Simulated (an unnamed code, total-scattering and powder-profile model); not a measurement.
# Local structure from G(r)

The sample is crystalline SrRhS3. Simulated PDF in the usual small-box form: Gaussian pair peaks weighted by bi bj/⟨b⟩² (atomic numbers for X-rays), the baseline −4πρ₀r, resolution damping and a Fourier cut at Qmax. Settings: X-ray weights (bi = Z), Uiso Rh 0.0046, Sr 0.0057, S 0.0076 Å², Qmax 24 Å⁻¹, Qdamp 0.04 Å⁻¹, Qbroad 0 Å⁻¹, δ₂ 0 Å², r up to 12.0 Å.

r in Å, G in Å⁻²: 0.90 -0.5, 1.05 -0.7, 1.20 -0.7, 1.35 -0.8, 1.50 -0.9, 1.65 -1.0, 1.80 -1.1, 1.95 -1.2, 2.10 -0.9, 2.25 1.5, 2.40 1.8, 2.55 -1.0, 2.70 -1.6, 2.85 -1.8, 3.00 -1.6, 3.15 0.7, 3.30 4.1, 3.45 0.8, 3.60 -2.0, 3.75 -2.2, 3.90 0.3, 4.05 5.1, 4.20 0.0, 4.35 -2.4, 4.50 -1.4, 4.65 3.0, 4.80 0.0, 4.95 -2.5, 5.10 0.5, 5.25 3.5, 5.40 -1.1, 5.55 -0.9, 5.70 3.3, 5.85 0.5, 6.00 -3.1, 6.15 -3.7, 6.30 -3.6, 6.45 -1.3, 6.60 4.3, 6.75 -0.3, 6.90 -0.1, 7.05 1.7, 7.20 -1.3, 7.35 0.7, 7.50 -0.5, 7.65 3.1, 7.80 5.8, 7.95 -1.3, 8.10 -0.2, 8.25 -2.2, 8.40 -0.7, 8.55 -0.5, 8.70 3.3, 8.85 0.9, 9.00 -4.3, 9.15 -4.9, 9.30 -2.6, 9.45 -2.1, 9.60 1.5, 9.75 0.7, 9.90 0.5, 10.05 0.9, 10.20 3.3, 10.35 2.8, 10.50 4.2, 10.65 0.9, 10.80 0.1, 10.95 -2.4, 11.10 -4.2, 11.25 -4.7, 11.40 1.6, 11.55 1.2, 11.70 -1.1, 11.85 2.7, 12.00 4.1

Q: Which pairs make the first peaks, at what distances and how many?

| maximum (Å) | G (Å⁻²) | heaviest pairs near it |
| --- | --- | --- |
| 2.34 | 2.4 | Rh–S 2.337 Å, 6 per Rh on average |
| 3.30 | 4.1 | Sr–S 3.306 Å, 12 per Sr on average; S–S 3.306 Å, 8 per S on average |
| 4.05 | 5.1 | Rh–Sr 4.049 Å, 8 per Rh on average |

Weights bi bj/⟨b⟩² an atom pair: Rh–Rh 2.95, Rh–Sr 2.49, Rh–S 1.05, Sr–Sr 2.10, Sr–S 0.89, S–S 0.37.

Some elements scatter nearly alike (Rh and Sr), so their split among the neighbours comes from the model, not from G(r).

Below the shortest distance G follows −4πρ₀r with ρ₀ = 0.0489 Å⁻³, a slope of -0.615 Å⁻³. The cut at Qmax adds ripples of period 2π/Qmax = 0.26 Å.

The structure:

Space group Pm-3m (no. 221), a = 4.6748 Å.

| site | atom | x | y | z |
| --- | --- | --- | --- | --- |
| 1b | Rh | 1/2 | 1/2 | 1/2 |
| 1a | Sr | 0 | 0 | 0 |
| 3c | S | 1/2 | 0 | 1/2 |

The structure is made up (other elements in a known structure type) and was relaxed with DFT (PBEsol) in that symmetry; it need not be stable.

Measured cost: 3.4 s on 4 threads of Intel Xeon Platinum 8375C at 2.90GHz (Ice Lake), shared host (unnamed code, cell relaxation, PBEsol, SrRhS3, 5 atoms, k-mesh 6×6×6, cutoff 420 eV).

[A formula made up here can match a known compound.]
